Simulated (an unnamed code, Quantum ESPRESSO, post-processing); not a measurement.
# 1T-PdTe2, layer by layer, part 4 of 8

Aim: screening, gap and ionisation potential of 1T-PdTe2 against the number of layers.

Quantum ESPRESSO 7.5; plane-wave DFT, vdW-DF-cx, GBRV ultrasoft pseudopotentials made under PBE; geometry by the unnamed code with PAW datasets.

So far. Step 7 (Band structure, 1 layer: no field): An edge by band count lies at the Fermi level or within reach of the smearing, so that band is partly filled. Step 7 (Band structure, 1 layer: no field): Along this path the valence top lies at Γ and the conduction bottom between Γ and M.

### Step 8. Polarisability from the dipole between 0 and 0.1 V/A, 1 layer

Numbers from this step:

| Quantity | Value |
| --- | --- |
| change of slope in the vacuum | 0.09996 eV/Å |
| polarisability a cell | 6.247 Å³ |
| sheet polarisability 4πα/A | 5.566 Å |

Table of change of the potential energy, second field less first by z:

```
z (Å)  change of the potential energy, second field less first (eV)
    0                                                        -0.348
    1                                                        -0.597
    2                                                        -0.497
    3                                                        -0.397
    4                                                        -0.298
    5                                                        -0.199
    6                                                        -0.105
    7                                                       -0.0311
    8                                                      -0.00337
    9                                                       0.00122
   10                                                       -5.1e-4
   11                                                       -2.3e-4
   12                                                        0.0115
   13                                                        0.0622
   14                                                         0.149
   15                                                         0.247
   16                                                         0.346
   17                                                         0.446
   18                                                         0.546
   19                                                         0.565
```

### Step 9. Relaxation with the unnamed code, 2 layers

Level of this step: plane-wave DFT, PBE-D3(BJ), unnamed-code PAW (unnamed code).

System of this step: 1T-PdTe2, 2 layers, AA stacking. The cell holds 6 atoms: 4 Te and 2 Pd. Its edges and angles: a = 4.030 Å, b = 4.030 Å, c = 25.382 Å, α = 90.0°, β = 90.0°, γ = 120.0°. It derives from PdTe2. Vacuum lies along c.

input.yaml

```yaml
crystal:
  lattice:
    - [4.03, 0.0, 0.0]
    - [-2.015, 3.4900823773, 0.0]
    - [0.0, 0.0, 25.3819959334]
  atoms:
    - { symbol: Te, position: [0.6666666667, 0.3333333333, 0.3348830416] }
    - { symbol: Pd, position: [0.0, 0.0, 0.3849381668] }
    - { symbol: Te, position: [0.3333333333, 0.6666666667, 0.4349932919] }
    - { symbol: Te, position: [0.6666666667, 0.3333333333, 0.5650067081] }
    - { symbol: Pd, position: [0.0, 0.0, 0.6150618332] }
    - { symbol: Te, position: [0.3333333333, 0.6666666667, 0.6651169584] }
kpoints:
  mp_grid: { grid: [6, 6, 1] }
hamiltonian:
  xc: pbe
  dispersion: d3bj
scf:
  occupations: { method: fermi_dirac, width: 0.05 }
  convergence: { dr2_threshold: 1.0e-08 }
efield:
  axis: 3
  dipole_correction: true
  ramp_position: 0.97
  ramp_width: 0.04
relax:
  f_tol: 0.01
  cell: { fix: [c, alpha, beta] }
output:
  write_potential: true
  write_density: true
  volumetric_format: npy
```

Run with:

```console
dft run input.yaml --threads 4 --pin off --max-ram 8192MiB --backend cpu --events-out ev --progress --plain --runs-dir out
```

Numbers of over 12 decimals in the logs are rounded to 6 here.

What it wrote:

```text
[...]
Crystal: 6 atoms, lattice volume = 356.999 Å³
Basis set: ecut = 420 eV, 6997 PW (Γ), exchange–correlation on 54×54×360 points (8 copies of the dense FFT grid, shifted against one another)
Bands: 60, of which v1, the nominal top of the filled ones, is band 50 counted from 1 (49 counted from 0)
Symmetry: 6 space group operations
k-points: 7 of 36 (time reversal used)
[...]
SCF iter   1: F=—  HF=-41869.224126 eV  |F-HF|=—  |Δ(HF+E_count)|=         —  Δρ=2.41e-3  dr2=3.46e-2  ethr=1.77e-3  p=0.000 e·Å  D=5.24e-5 V/Å  ΔV_dip=-0.00 eV  dr2_dipole=3.09e-6  V_vac-E_F(+/−)=4.38/4.38 eV  ⟨swp⟩=10.1  Hψ=1953  notcnv=0  defer=7
[...]
SCF iter   9: F=-41869.221321 eV  HF=-41869.221321 eV  |F-HF|=2.07e-9  |Δ(HF+E_count)|=   4.57e-9  Δρ=2.53e-7  dr2=2.47e-10  ethr=1.00e-11  p=0.000 e·Å  D=4.77e-8 V/Å  ΔV_dip=-0.00 eV  dr2_dipole=2.02e-15  V_vac-E_F(+/−)=4.32/4.32 eV  ⟨swp⟩=9.1  Hψ=2485  notcnv=0
SCF 1 converged in 9 iterations: F = -41869.221321 eV  dr2 = 2.47e-10
[...]
relax step   1: F+E_penalty+E_count = -41869.22132100 eV  Δ(F+E_penalty+E_count) = +0.000e0 eV  max|allowed force component| = 1.156e0 eV/Å  Δτ_max = 0.0000 Å  P = +1.302 GPa  Ω = 356.999 Å³  fix = [c, alpha, beta]  reactions: c +1.296 GPa  (9 SCF iters, accepted)
Crystal: 6 atoms, lattice volume = 358.097 Å³
[...]
SCF iter   8: F=-41869.463991 eV  HF=-41869.463991 eV  |F-HF|=9.18e-8  |Δ(HF+E_count)|=   1.43e-9  Δρ=1.18e-6  dr2=6.63e-9  ethr=1.00e-11  p=-0.000 e·Å  D=-1.12e-6 V/Å  ΔV_dip=0.00 eV  dr2_dipole=1.24e-12  V_vac-E_F(+/−)=4.60/4.60 eV  ⟨swp⟩=9.4  Hψ=2646  notcnv=0
SCF 2 converged in 8 iterations: F = -41869.463991 eV  dr2 = 6.63e-9
[...]
relax step   2: F+E_penalty+E_count = -41869.46399069 eV  Δ(F+E_penalty+E_count) = -2.427e-1 eV  max|allowed force component| = 5.093e-1 eV/Å  Δτ_max = 0.1948 Å  P = -1.811 GPa  Ω = 358.097 Å³  energy of the carried Pulay correction = -1.104e-4 eV  fix = [c, alpha, beta]  reactions: c -2.201 GPa  (8 SCF iters, accepted)
Crystal: 6 atoms, lattice volume = 349.815 Å³
Basis set: ecut = 420 eV, 6877 PW (Γ), exchange–correlation on 54×54×360 points (8 copies of the dense FFT grid, shifted against one another)
[...]
SCF iter   9: F=-41869.712624 eV  HF=-41869.712624 eV  |F-HF|=3.58e-9  |Δ(HF+E_count)|=   3.25e-8  Δρ=9.81e-7  dr2=5.21e-9  ethr=1.00e-11  p=0.000 e·Å  D=1.21e-6 V/Å  ΔV_dip=-0.00 eV  dr2_dipole=4.08e-13  V_vac-E_F(+/−)=4.65/4.65 eV  ⟨swp⟩=9.6  Hψ=2569  notcnv=0
SCF 3 converged in 9 iterations: F = -41869.712624 eV  dr2 = 5.21e-9
relax step   3: F+E_penalty+E_count = -41869.71262396 eV  Δ(F+E_penalty+E_count) = -2.486e-1 eV  max|allowed force component| = 2.347e-1 eV/Å  Δτ_max = 0.1951 Å  P = -0.762 GPa  Ω = 349.815 Å³  energy of the carried Pulay correction = +7.302e-4 eV  fix = [c, alpha, beta]  reactions: c -1.299 GPa  (9 SCF iters, accepted)
[...]
relax step   4: F+E_penalty+E_count = -41869.75647670 eV  Δ(F+E_penalty+E_count) = -4.385e-2 eV  max|allowed force component| = 4.597e-1 eV/Å  Δτ_max = 0.1939 Å  P = +0.226 GPa  Ω = 348.031 Å³  energy of the carried Pulay correction = +9.138e-4 eV  fix = [c, alpha, beta]  reactions: c +0.063 GPa  (9 SCF iters, accepted)
[...]
relax step   5: F+E_penalty+E_count = -41869.78798317 eV  Δ(F+E_penalty+E_count) = -3.151e-2 eV  max|allowed force component| = 3.876e-2 eV/Å  Δτ_max = 0.0688 Å  P = +0.005 GPa  Ω = 352.121 Å³  energy of the carried Pulay correction = +4.941e-4 eV  fix = [c, alpha, beta]  reactions: c -0.167 GPa  (8 SCF iters, accepted)
[...]
relax step   6: F+E_penalty+E_count = -41869.79063902 eV  Δ(F+E_penalty+E_count) = -2.656e-3 eV  max|allowed force component| = 1.843e-2 eV/Å  Δτ_max = 0.0344 Å  P = +0.031 GPa  Ω = 354.475 Å³  energy of the carried Pulay correction = +2.549e-4 eV  fix = [c, alpha, beta]  reactions: c -0.027 GPa  (7 SCF iters, accepted)
[...]
relax step   7: F+E_penalty+E_count = -41869.79083363 eV  Δ(F+E_penalty+E_count) = -1.946e-4 eV  max|allowed force component| = 1.092e-2 eV/Å  Δτ_max = 0.0124 Å  P = -0.006 GPa  Ω = 355.635 Å³  energy of the carried Pulay correction = +1.375e-4 eV  fix = [c, alpha, beta]  reactions: c -0.011 GPa  (6 SCF iters, accepted)
[...]
relax step   8: F+E_penalty+E_count = -41869.79084256 eV  Δ(F+E_penalty+E_count) = -8.931e-6 eV  max|allowed force component| = 4.189e-3 eV/Å  Δτ_max = 0.0014 Å  P = +0.001 GPa  Ω = 355.662 Å³  energy of the carried Pulay correction = +1.347e-4 eV  fix = [c, alpha, beta]  reactions: c -0.003 GPa  (5 SCF iters, accepted)
[...]
SCF iter   4: F=-41869.790709 eV  HF=-41869.790709 eV  |F-HF|=1.89e-10  |Δ(HF+E_count)|=   4.26e-9  Δρ=6.61e-7  dr2=2.58e-9  ethr=5.20e-12  p=0.000 e·Å  D=1.99e-6 V/Å  ΔV_dip=-0.00 eV  dr2_dipole=3.71e-13  V_vac-E_F(+/−)=4.65/4.65 eV  ⟨swp⟩=6.7  Hψ=2513  notcnv=0
SCF 9 converged in 4 iterations: F = -41869.790709 eV  dr2 = 2.58e-9
relax step   9: F+E_penalty+E_count = -41869.79070920 eV  Δ(F+E_penalty+E_count) = +1.334e-4 eV  max|allowed force component| = 4.190e-3 eV/Å  Δτ_max = 0.0000 Å  P = +0.001 GPa  Ω = 355.662 Å³  fix = [c, alpha, beta]  reactions: c -0.003 GPa  stress off target by 3.80e-3 GPa on what of the cell is left free  SCF on the basis re-selected at this cell (its energy is not comparable with the rows above)  (4 SCF iters)
basis re-selected at this cell: Δ(F+E_penalty+E_count) = +1.334e-4 eV, ΔP = +0.000 GPa vs the last step (what re-selecting the basis moved, of the pressure what is left beyond the Pulay correction that the steps carried, after the strain that the cell walked since its last selection, with what the two solves' SCF thresholds leave and, on support functions, any second-order correction that the steps lacked; it is no m [...]
SCF converged after 4 iterations
[...]
Free energy (F): -41869.790709 eV
[...]
Internal energy: -41869.775693 eV  (E = F + TS)
E sigma→0 (E₀):  -41869.783201 eV
Entropy (-TS):   -0.015016 eV (-2.503 meV/atom)
Fermi energy:    2.538234 eV
Dipole field:    D = 0.000001 V/Å  (p = 0.000003 e·Å, saw-weighted, corrected)
Work function:   Φ+ = 4.6463 eV   Φ− = 4.6464 eV
[...]
--- Forces (eV/Å), atoms counted from 1 ---
  atom   1  Te     0.00000000     0.00000000    -0.00326587
  atom   2  Pd    -0.00000000     0.00000000     0.00418987
  atom   3  Te    -0.00000000     0.00000000    -0.00094507
  atom   4  Te     0.00000000     0.00000000     0.00094573
  atom   5  Pd    -0.00000000     0.00000000    -0.00418976
  atom   6  Te     0.00000000     0.00000000     0.00326500
  max |Σ_I F_I| component: 1.02e-7 eV/Å
--- Stress (GPa, compression-positive) ---
        0.003804      -0.000000      -0.000000
       -0.000000       0.003804      -0.000000
       -0.000000      -0.000000      -0.003400
  P = ⅓ Tr σ = 0.0014 GPa (0.014 kbar)
--- Band table (eV; the first three rows and the last of 7) ---
  k-point 0: bands = [... 46 lower, 1.8673, 2.5086, 2.5086, 3.3996, 3.7526, 3.7526, 4.3471, 4.3471, ... 6 higher]
  k-point 1: bands = [... 46 lower, 1.4485, 1.9969, 2.1936, 2.2894, 3.1886, 3.5012, 4.1291, 4.3287, ... 6 higher]
  k-point 2: bands = [... 46 lower, 0.5332, 0.9180, 1.2593, 2.0527, 2.8628, 3.3271, 3.8699, 4.4358, ... 6 higher]
  k-point 6: bands = [... 46 lower, 0.1037, 0.6218, 0.7649, 0.7649, 2.5616, 2.5616, 4.2332, 4.2332, ... 6 higher]
--- Relaxed structure (8 steps of the walk, 8 accepted, 1 SCFs on fresh bases) ---
[...]
cell:  # Å, volume = 355.6624 Å³
    - [4.022451, 0.0, 0]
    - [-2.011226, 3.483545, 0]
    - [0, 0, 25.3819959334]
  atoms:
    - { symbol: Te, position: [0.666667, 0.333333, 0.346504] }
    - { symbol: Pd, position: [7.614157405080774e-18, 0, 0.401272] }
    - { symbol: Te, position: [0.333333, 0.666667, 0.454543] }
    - { symbol: Te, position: [0.666667, 0.333333, 0.545457] }
    - { symbol: Pd, position: [-7.6141574826317e-18, 0, 0.598728] }
    - { symbol: Te, position: [0.333333, 0.666667, 0.653496] }
```

It took 31 s on 4 threads of Arm Neoverse V1, shared host; peak memory 0.79 GiB; 2 min of CPU time.

Step by step:

```
step  energy less that of the first step (eV)  largest force component (eV/Å)  pressure (GPa)  volume (Å³)
   1                                   0.0000                          1.1557            1.30       357.00
   2                                  -0.2427                          0.5093           -1.81       358.10
   3                                  -0.4913                          0.2347           -0.76       349.81
   4                                  -0.5352                          0.4597            0.23       348.03
   5                                  -0.5667                          0.0388            0.01       352.12
   6                                  -0.5693                          0.0184            0.03       354.47
   7                                  -0.5695                          0.0109           -0.01       355.63
   8                                  -0.5695                          0.0042            0.00       355.66
  9*                                  -0.5694                          0.0042            0.00       355.66
```

Relaxation steps marked * repeat the geometry before them on a plane-wave basis chosen anew for their cell, so energy and pressure can jump there.

Forces are held to the 6 operations that the run works with; a distortion that breaks them can't arise in this run.

```
cell as run  before  after  change
      a (Å)   4.030  4.022  -0.2 %
      b (Å)   4.030  4.022  -0.2 %
```

The atoms that moved most (Å, along periodic axes as changes of fractional coordinates times the final cell, across vacuum about the mean position):

```
atom     dx     dy      dz  length
 Te4  0.000  0.000  -0.496   0.496
 Te3  0.000  0.000   0.496   0.496
 Pd5  0.000  0.000  -0.415   0.415
 Pd2  0.000  0.000   0.415   0.415
 Te1  0.000  0.000   0.295   0.295
 Te6  0.000  0.000  -0.295   0.295
```

Final coordinates:

```xyz
6
Lattice="4.0225 0.0000 0.0000 -2.0112 3.4835 0.0000 0.0000 0.0000 25.3820" Properties=species:S:1:pos:R:3
Te    2.0112    1.1612    8.7950
Pd    0.0000    0.0000   10.1851
Te    0.0000    2.3224   11.5372
Te    2.0112    1.1612   13.8448
Pd    0.0000    0.0000   15.1969
Te    0.0000    2.3224   16.5870
```

Read from the output:

- free energy: -41869.7907 eV
- energy at zero smearing: -41869.7832 eV
- smearing term TS: 0.01502 eV
- Fermi energy: 2.538 eV
- work function of the upper face: 4.646 eV
- work function of the lower face: 4.646 eV
- dipole along the normal: 2.71e-6 e·Å

### Step 10. Ground state, 2 layers: no field

Level of this step: plane-wave DFT, vdW-DF-cx, GBRV ultrasoft pseudopotentials made under PBE (Quantum ESPRESSO 7.5). input_dft overrides the functional of the files.

n2.f0.in

```
&control
  prefix = 'n2.f0'
  outdir = './out'
  pseudo_dir = './pseudo'
  calculation = 'scf'
  tprnfor = .true.
  tefield = .true.
  dipfield = .true.
/
&system
  ibrav = 0
  nat = 6
  ntyp = 2
  ecutwfc = 40
  ecutrho = 200
  input_dft = 'vdw-df-cx'
  occupations = 'smearing'
  smearing = 'fd'
  degauss = 0.004
  edir = 3
  emaxpos = 0.97
  eopreg = 0.04
  eamp = 0.0
  nbnd = 32
/
&electrons
  conv_thr = 1e-09
  mixing_beta = 0.4
  electron_maxstep = 120
  mixing_mode = 'plain'
/
ATOMIC_SPECIES
  Te  127.6000  te_pbe_v1.uspp.F.UPF
  Pd  106.4200  pd_pbe_v1.4.uspp.F.UPF
CELL_PARAMETERS angstrom
  4.02245114932128 0.00000000000000 -0.00000000000000
  -2.01122557466064 3.48354488079414 0.00000000000000
  -0.00000000000000 -0.00000000000000 25.38199593340000
ATOMIC_POSITIONS crystal
  Te  0.666666666667 0.333333333333 0.346503696577
  Pd  0.000000000000 -0.000000000000 0.401271775827
  Te  0.333333333333 0.666666666667 0.454543185478
  Te  0.666666666667 0.333333333333 0.545456808882
  Pd  -0.000000000000 0.000000000000 0.598728224006
  Te  0.333333333333 0.666666666667 0.653496309229
K_POINTS automatic
  6 6 1 0 0 0
```

Run with:

```console
OMP_NUM_THREADS=1 mpirun -n 4 pw.x -nk 2 -in n2.f0.in > n2.f0.out
```

What it wrote:

```text
[banner, memory and clock lines left out]
Program PWSCF v.7.5 starts
[...]
number of electrons       =        56.00
     number of Kohn-Sham states=           32
     kinetic-energy cutoff     =      40.0000  Ry
     charge density cutoff     =     200.0000  Ry
[...]
number of k points=    20  Fermi-Dirac smearing, width (Ry)=  0.0040
[...]
Dense  grid:   114587 G-vectors     FFT dimensions: (  36,  36, 216)
[...]
negative rho (up, down):  1.651E-01 0.000E+00
[...]
Starting wfcs are   40 randomized atomic wfcs
[...]
negative rho (up, down):  1.616E-01 0.000E+00
[...]
estimated scf accuracy    <       6.28324299 Ry
[...]
negative rho (up, down):  1.659E-01 0.000E+00
[...]
estimated scf accuracy    <       6.11119380 Ry
[...]
negative rho (up, down):  1.665E-01 0.000E+00
[...]
estimated scf accuracy    <       1.60570371 Ry
[...]
negative rho (up, down):  1.678E-01 0.000E+00
[...]
estimated scf accuracy    <       0.25463691 Ry
[...]
negative rho (up, down):  1.680E-01 0.000E+00
[...]
estimated scf accuracy    <       0.39552487 Ry
[...]
negative rho (up, down):  1.688E-01 0.000E+00
[...]
estimated scf accuracy    <       0.11097768 Ry
[...]
negative rho (up, down):  1.690E-01 0.000E+00
[...]
estimated scf accuracy    <       0.00570816 Ry
[...]
negative rho (up, down):  1.691E-01 0.000E+00
[...]
estimated scf accuracy    <       0.00097211 Ry
[...]
negative rho (up, down):  1.693E-01 0.000E+00
[...]
estimated scf accuracy    <       0.00016473 Ry
[...]
negative rho (up, down):  1.694E-01 0.000E+00
[...]
estimated scf accuracy    <       0.00027550 Ry
[...]
negative rho (up, down):  1.694E-01 0.000E+00
[...]
estimated scf accuracy    <       0.00000387 Ry
[...]
negative rho (up, down):  1.694E-01 0.000E+00
[...]
estimated scf accuracy    <       0.00000067 Ry
[...]
negative rho (up, down):  1.694E-01 0.000E+00
[...]
estimated scf accuracy    <       0.00000006 Ry
[...]
negative rho (up, down):  1.694E-01 0.000E+00
[...]
estimated scf accuracy    <       0.00000003 Ry
[...]
negative rho (up, down):  1.694E-01 0.000E+00
[...]
estimated scf accuracy    <       0.00000015 Ry
[...]
negative rho (up, down):  1.694E-01 0.000E+00
[...]
estimated scf accuracy    <       0.00000005 Ry
[...]
negative rho (up, down):  1.694E-01 0.000E+00
[...]
Total length         46.0464 bohr
[...]
estimated scf accuracy    <          3.1E-09 Ry
[...]
negative rho (up, down):  1.694E-01 0.000E+00
[...]
Computed dipole along edir(3) :
        Dipole               -0.0000 Ry au,         -0.0000 Debye
        Dipole field         -0.0000 Ry au,
        Potential amp.        0.0000 Ry
        Total length         46.0464 bohr
[...]
the Fermi energy is     1.2732 ev
!    total energy              =    -503.25184781 Ry
     estimated scf accuracy    <          2.2E-10 Ry
     smearing contrib. (-TS)   =      -0.00129737 Ry
     internal energy E=F+TS    =    -503.25055044 Ry
[...]
one-electron contribution =   -2721.08404734 Ry
     hartree contribution      =    1373.25220644 Ry
     xc contribution           =    -120.21126226 Ry
     ewald contribution        =     964.79255272 Ry
     electric field correction =       0.00000000 Ry
     convergence has been achieved in  18 iterations
     negative rho (up, down):  1.694E-01 0.000E+00
[...]
Total force =     0.004094     Total SCF correction =     0.000051
[...]
```

Numbers from this step:

* free energy: -6847.0902 eV
* energy at zero smearing: -6847.0814 eV
* Fermi energy: 1.273 eV
* dipole along the normal: 0 e·Å
* valence top, on the run's zero: 2.141 eV
* conduction bottom, on the run's zero: 1.299 eV

By band count these two levels touch or overlap: there is no gap, and they are no band edges.

### Step 11. Electrostatic potential, 2 layers

n2.f0.pot.in

```
&inputpp
  prefix = 'n2.f0'
  outdir = './out'
  filplot = 'n2.f0.pot.dat'
  plot_num = 11
/
```

Run with:

```console
OMP_NUM_THREADS=1 mpirun -n 4 pp.x -in n2.f0.pot.in > n2.f0.pot.out
```

This step gave:

* work function of the upper face: 4.807 eV
* slope of the potential above: 1.42e-4 eV/Å
* upper vacuum line continued to the top atoms, over the Fermi level: 4.806 eV
* work function of the lower face: 4.807 eV
* slope of the potential below: -1.08e-4 eV/Å
* lower vacuum line continued to the bottom atoms, over the Fermi level: 4.806 eV

(Part 4 of 8 ends here.)

[Logs are printed without paths, hosts, clocks, repeated set-up lines and the standing remarks that a program may print on its own settings, such as how far it seeks lower states.]

[Hosts, paths, dates, database ids (printed as entryN), source tags and the programs' standing remarks are cut or masked in the printed files.]

[Maps of the electrostatic potential energy from the unnamed code leave out the sawtooth potential of an applied field or a dipole correction, so their vacuum need not be flat; planar profiles and work functions include it.]
